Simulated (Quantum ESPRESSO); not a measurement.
# 1T-ZrS2 on 1T-SnS2, AA stacking: a series in the field along the normal, part 2 of 4

What law, if any, do the results for 1T-ZrS2 on 1T-SnS2, AA stacking follow against the field along the normal?

Quantum ESPRESSO 7.5; plane-wave DFT, PBE, GBRV ultrasoft pseudopotentials.

So far. Step 2 (Relaxing cell and ions of the reference):  The last row is no step: it is a fresh SCF in the final cell with a new plane-wave basis, +10 meV from the row before.

### 3. Ground state, 0 V/Å

The self-consistent run of this member.

Level of this step: plane-wave DFT, PBE, GBRV ultrasoft pseudopotentials (Quantum ESPRESSO 7.5).

Input file m0.scf.in:

```
&control
  prefix = 'm0.scf'
  outdir = './out'
  pseudo_dir = './pseudo'
  calculation = 'scf'
  tprnfor = .true.
  tefield = .true.
  dipfield = .true.
/
&system
  ibrav = 0
  nat = 6
  ntyp = 3
  ecutwfc = 40
  ecutrho = 200
  occupations = 'smearing'
  smearing = 'fd'
  degauss = 0.002
  edir = 3
  emaxpos = 0.97
  eopreg = 0.04
  eamp = 0.0
  nbnd = 31
/
&electrons
  conv_thr = 1e-09
  mixing_beta = 0.4
  electron_maxstep = 120
  mixing_mode = 'plain'
/
ATOMIC_SPECIES
  S   32.0600  s_pbe_v1.4.uspp.F.UPF
  Sn  118.7100  sn_pbe_v1.4.uspp.F.UPF
  Zr  91.2240  zr_pbe_v1.uspp.F.UPF
CELL_PARAMETERS angstrom
  3.64549493600000 0.00000000000000 0.00000000000000
  -1.82274746800000 3.15709122400000 0.00000000000000
  0.00000000000000 0.00000000000000 25.16597097300000
ATOMIC_POSITIONS crystal
  S   0.666666666700 0.333333333300 0.311944992700
  Sn  0.000000000000 0.000000000000 0.371162005100
  S   0.333333333300 0.666666666700 0.430264647300
  S   0.666666666700 0.333333333300 0.544411380200
  Zr  0.000000000000 0.000000000000 0.602321053900
  S   0.333333333300 0.666666666700 0.660286199700
K_POINTS automatic
  12 12 1 0 0 0
```

Command:

```bash
> OMP_NUM_THREADS=1 mpirun -n 4 pw.x -nk 4 -in m0.scf.in > m0.scf.out
```

Log:

```text
[banner, memory and clock lines left out]
Program PWSCF v.7.5 starts
[citation notice left out]

[...]
bravais-lattice index     =            0
     lattice parameter (alat)  =       6.8890  a.u.
     unit-cell volume          =    1954.5821 (a.u.)^3
     number of atoms/cell      =            6
     number of atomic types    =            3
     number of electrons       =        50.00
     number of Kohn-Sham states=           31
     kinetic-energy cutoff     =      40.0000  Ry
     charge density cutoff     =     200.0000  Ry
     scf convergence threshold =      1.0E-09
     mixing beta               =       0.4000
     number of iterations used =            8  plain     mixing
     Exchange-correlation= SLA  PW   PBE  PBE
                           (   1   4   3   4   0   0   0)

[...]
PseudoPot. # 1 for S  read from file:
     ./pseudo/s_pbe_v1.4.uspp.F.UPF
     Pseudo is Ultrasoft + core correction, Zval =  6.0
     Generated by new atomic code, or converted to UPF format
     Using radial grid of  907 points,  6 beta functions with:
                l(1) =   0
                l(2) =   0
                l(3) =   1
                l(4) =   1
                l(5) =   2
                l(6) =   2
     Q(r) pseudized with  8 coefficients,  rinner =    1.300   1.300   1.300
                                                       1.300   1.300

     PseudoPot. # 2 for Sn read from file:
     ./pseudo/sn_pbe_v1.4.uspp.F.UPF
     Pseudo is Ultrasoft + core correction, Zval = 14.0
     Generated by new atomic code, or converted to UPF format
     Using radial grid of  891 points,  6 beta functions with:
                l(1) =   0
                l(2) =   0
                l(3) =   1
                l(4) =   1
                l(5) =   2
                l(6) =   2
     Q(r) pseudized with  8 coefficients,  rinner =    1.350   1.350   1.350
                                                       1.350   1.350

     PseudoPot. # 3 for Zr read from file:
     ./pseudo/zr_pbe_v1.uspp.F.UPF
     Pseudo is Ultrasoft + core correction, Zval = 12.0
     Generated by new atomic code, or converted to UPF format
     Using radial grid of  887 points,  6 beta functions with:
                l(1) =   0
                l(2) =   0
                l(3) =   1
                l(4) =   1
                l(5) =   2
                l(6) =   2
     Q(r) pseudized with  6 coefficients,  rinner =    1.200   1.200   1.200
                                                       1.200   1.200

     atomic species   valence    mass     pseudopotential
     S                 6.00    32.06000     S ( 1.00)
     Sn               14.00   118.71000     Sn( 1.00)
     Zr               12.00    91.22400     Zr( 1.00)

     No symmetry found

[...]
number of k points=    74  Fermi-Dirac smearing, width (Ry)=  0.0020
[...]
Dense  grid:    93455 G-vectors     FFT dimensions: (  32,  32, 216)

     Smooth grid:    66683 G-vectors     FFT dimensions: (  27,  27, 192)

     Initial potential from superposition of free atoms

     starting charge      48.9977, renormalised to      50.0000

     negative rho (up, down):  6.262E-02 0.000E+00

     Adding external electric field

     Computed dipole along edir(3) :
        Dipole               -5.3720 Ry au,        -13.6543 Debye
        Dipole field         -0.0345 Ry au,

        Potential amp.        3.1536 Ry
        Total length         45.6545 bohr

     Starting wfcs are   38 randomized atomic wfcs

     per-process dynamical memory:   137.5 Mb

     Self-consistent Calculation

     iteration #  1     ecut=    40.00 Ry     beta= 0.40
     Davidson diagonalization with overlap
     ethr =  1.00E-02,  avg # of iterations = 13.2

     negative rho (up, down):  5.106E-02 0.000E+00

     Adding external electric field

     Computed dipole along edir(3) :
        Dipole              128.6040 Ry au,        326.8788 Debye
        Dipole field          0.8268 Ry au,

        Potential amp.      -75.4961 Ry
        Total length         45.6545 bohr

     total energy              =     618.51090008 Ry
     estimated scf accuracy    <    1575.49194635 Ry

     iteration #  2     ecut=    40.00 Ry     beta= 0.40
[...]
c_bands:  1 eigenvalues not converged
     c_bands:  1 eigenvalues not converged
     c_bands:  2 eigenvalues not converged
[...]
negative rho (up, down):  4.854E-02 0.000E+00

[...]
Dipole               34.6259 Ry au,         88.0103 Debye
[...]
total energy              =    -386.55213401 Ry
     estimated scf accuracy    <    6970.69588641 Ry

     iteration #  3     ecut=    40.00 Ry     beta= 0.40
[...]
negative rho (up, down):  5.187E-02 0.000E+00

[...]
Dipole               29.0863 Ry au,         73.9301 Debye
[...]
total energy              =    -515.51831909 Ry
     estimated scf accuracy    <    2464.24057715 Ry

     iteration #  4     ecut=    40.00 Ry     beta= 0.40
[...]
negative rho (up, down):  5.076E-02 0.000E+00

[...]
Dipole               21.4258 Ry au,         54.4591 Debye
[...]
total energy              =    -301.78568745 Ry
     estimated scf accuracy    <    1890.65935603 Ry

     iteration #  5     ecut=    40.00 Ry     beta= 0.40
[...]
c_bands:  5 eigenvalues not converged
     c_bands:  1 eigenvalues not converged
     c_bands:  3 eigenvalues not converged
     c_bands:  1 eigenvalues not converged
     c_bands:  5 eigenvalues not converged
     c_bands:  1 eigenvalues not converged
[...]
negative rho (up, down):  5.174E-02 0.000E+00

[...]
Dipole               20.7924 Ry au,         52.8490 Debye
[...]
total energy              =    -352.38196939 Ry
     estimated scf accuracy    <     554.54161207 Ry

     iteration #  6     ecut=    40.00 Ry     beta= 0.40
[...]
negative rho (up, down):  5.199E-02 0.000E+00

[...]
Dipole               17.8361 Ry au,         45.3350 Debye
[...]
total energy              =    -382.52338535 Ry
     estimated scf accuracy    <     671.60913940 Ry

[...]
iteration # 45     ecut=    40.00 Ry     beta= 0.40
[...]
negative rho (up, down):  6.384E-02 0.000E+00

[...]
Dipole                0.0028 Ry au,          0.0071 Debye
[...]
total energy              =    -355.20629387 Ry
     estimated scf accuracy    <       0.00000003 Ry

     iteration # 46     ecut=    40.00 Ry     beta= 0.40
[...]
negative rho (up, down):  6.384E-02 0.000E+00

[...]
Dipole                0.0027 Ry au,          0.0068 Debye
[...]
total energy              =    -355.20629389 Ry
     estimated scf accuracy    <       0.00000002 Ry

     iteration # 47     ecut=    40.00 Ry     beta= 0.40
[...]
negative rho (up, down):  6.384E-02 0.000E+00

[...]
Dipole                0.0027 Ry au,          0.0068 Debye
[...]
total energy              =    -355.20629389 Ry
     estimated scf accuracy    <          2.8E-09 Ry

     iteration # 48     ecut=    40.00 Ry     beta= 0.40
[...]
negative rho (up, down):  6.384E-02 0.000E+00

[...]
Dipole                0.0027 Ry au,          0.0070 Debye
[...]
End of self-consistent calculation

          k = 0.0000 0.0000 0.0000 (  8201 PWs)   bands (ev):

   -49.0428 -27.1133 -26.9537 -26.9537 -21.2978 -21.2978 -21.2538 -21.2278
   -21.2278 -14.0099 -12.6869 -12.2571 -11.4967  -5.5643  -3.9776  -2.8208
    -2.8208  -1.7037  -0.9682  -0.9682  -0.6897  -0.5929  -0.5929  -0.2080
    -0.2080   1.4950   1.4950   2.0218   2.5239   3.4053   4.9027

          k = 0.0000 0.0962 0.0000 (  8250 PWs)   bands (ev):

   -49.0414 -27.1092 -26.9729 -26.9578 -21.3017 -21.2933 -21.2506 -21.2311
   -21.2279 -13.9325 -12.6148 -12.1994 -11.5059  -5.5689  -3.9024  -2.9909
    -2.7783  -1.6468  -1.4874  -1.1959  -0.9343  -0.6849  -0.5406  -0.5332
    -0.3980   1.5611   1.7442   2.2603   2.6393   3.8077   4.6847

[...]
the Fermi energy is     0.3025 ev

!    total energy              =    -355.20629389 Ry
     estimated scf accuracy    <          7.3E-10 Ry
     smearing contrib. (-TS)   =      -0.00000000 Ry
     internal energy E=F+TS    =    -355.20629389 Ry

     The total energy is F=E-TS. E is the sum of the following terms:
     one-electron contribution =   -2099.35459174 Ry
     hartree contribution      =    1060.14433333 Ry
     xc contribution           =     -94.67040078 Ry
     ewald contribution        =     778.67436524 Ry
     electric field correction =       0.00000005 Ry

     convergence has been achieved in  48 iterations

     negative rho (up, down):  6.384E-02 0.000E+00

     Forces acting on atoms (cartesian axes, Ry/au):

     atom    1 type  1   force =    -0.00000009    0.00000008   -0.00326686
     atom    2 type  2   force =     0.00000013   -0.00000008   -0.00252841
     atom    3 type  1   force =     0.00000004    0.00000000   -0.00081451
     atom    4 type  1   force =    -0.00000000   -0.00000000    0.00048873
     atom    5 type  3   force =    -0.00000005   -0.00000001    0.00282467
     atom    6 type  1   force =    -0.00000002    0.00000001    0.00329637

     Total force =     0.006067     Total SCF correction =     0.000136

[...]
```

Wall time 15 min (4 MPI ranks of Arm Neoverse V1, shared host); peak memory 0.98 GiB.

Numbers from this step:

- free energy: -4832.8278 eV
- Fermi energy: 0.3025 eV
- dipole along the normal: 0.001457 e·Å
- valence top, on the run's zero: -0.2080 eV
- conduction bottom, on the run's zero: 0.8337 eV
- gap by band count: 1.042 eV

### 4. Potential by pp.x, 0 V/Å

plot_num = 11 writes the bare and Hartree potential, from which vacuum levels or, in a crystal, the mean potential are read.

Input file m0.pot.in:

```
&inputpp
  prefix = 'm0.scf'
  outdir = './out'
  filplot = 'm0.pot.dat'
  plot_num = 11
/
```

Command:

```bash
> OMP_NUM_THREADS=1 mpirun -n 4 pp.x -in m0.pot.in > m0.pot.out
```

Log:

```text
[banner, memory and clock lines left out]
Program POST-PROC v.7.5 starts

          URL

     ./out/m0.scf.save/

     IMPORTANT: XC functional enforced from input :
     Exchange-correlation= PBE
                           (   1   4   3   4   0   0   0)
     Any further DFT definition will be discarded
     Please, verify this is what you really want

     negative rho (up, down):  6.384E-02 0.000E+00

     Adding external electric field

     Computed dipole along edir(3) :
        Dipole                0.0027 Ry au,          0.0070 Debye
        Dipole field          0.0000 Ry au,

        Potential amp.       -0.0016 Ry
        Total length         45.6545 bohr

     Calling punch_plot, plot_num =  11

     Adding external electric field

     Computed dipole along edir(3) :
        Dipole                0.0027 Ry au,          0.0070 Debye
        Dipole field          0.0000 Ry au,

        Potential amp.       -0.0016 Ry
        Total length         45.6545 bohr

     Writing data to file  m0.pot.dat
     Message from routine chdens:
     namelist plot not found or invalid, exiting
```

It took 1.3 s on 4 MPI ranks; peak memory 0.11 GiB.

Numbers from this step:

```
slope of the potential above                                          : 1.25e-5 eV/Å
upper vacuum line continued to the top atoms, over the valence top    : 6.429 eV
slope of the potential below                                          : -1.02e-5 eV/Å
lower vacuum line continued to the bottom atoms, over the valence top : 6.452 eV
vacuum level at the upper face over the valence top of the mesh       : 6.429 eV
vacuum level at the lower face over the valence top of the mesh       : 6.452 eV
```

Electrostatic potential energy of an electron, with the sawtooth; zero at the highest filled level of the SCF mesh. Table of potential energy, planar mean by z:

```
z (Å)  potential energy, planar mean (eV)
  0.0                                6.45
  0.5                                6.45
  1.0                                6.45
  1.5                                6.45
  2.0                                6.45
  2.5                                6.45
  3.0                                6.45
  3.5                                6.45
  4.0                                6.45
  4.5                                6.45
  5.0                                6.45
  5.5                                6.43
  6.0                                6.33
  6.5                                5.86
  7.0                                3.65
  7.5                               -4.51
  8.0                               -8.62
  8.5                               -4.79
  9.0                               -10.1
  9.5                               -11.9
 10.0                               -6.08
 10.5                               -7.21
 11.0                               -7.47
 11.5                                1.52
 12.0                                5.22
 12.5                                5.29
 13.0                                1.98
 13.5                               -7.08
 14.0                               -7.92
 14.5                               -7.25
 15.0                               -18.8
 15.5                               -14.8
 16.0                               -5.62
 16.5                               -8.93
 17.0                               -3.78
 17.5                                3.97
 18.0                                5.93
 18.5                                6.33
 19.0                                6.41
 19.5                                6.42
 20.0                                6.43
 20.5                                6.43
 21.0                                6.43
 21.5                                6.43
 22.0                                6.43
 22.5                                6.43
 23.0                                6.43
 23.5                                6.43
 24.0                                6.43
 24.5                                6.43
 25.0                                6.44
```

[end of part 2 of 4]

[Logs are printed without paths, hosts, clocks, repeated set-up lines and the standing remarks that a program may print on its own settings, such as how far it seeks lower states.]

[Hosts, paths, dates, database ids (printed as entryN), source tags and the programs' standing remarks are cut or masked in the printed files.]

[Maps of the electrostatic potential energy from the unnamed code leave out the sawtooth potential of an applied field or a dipole correction, so their vacuum need not be flat; planar profiles and work functions include it.]
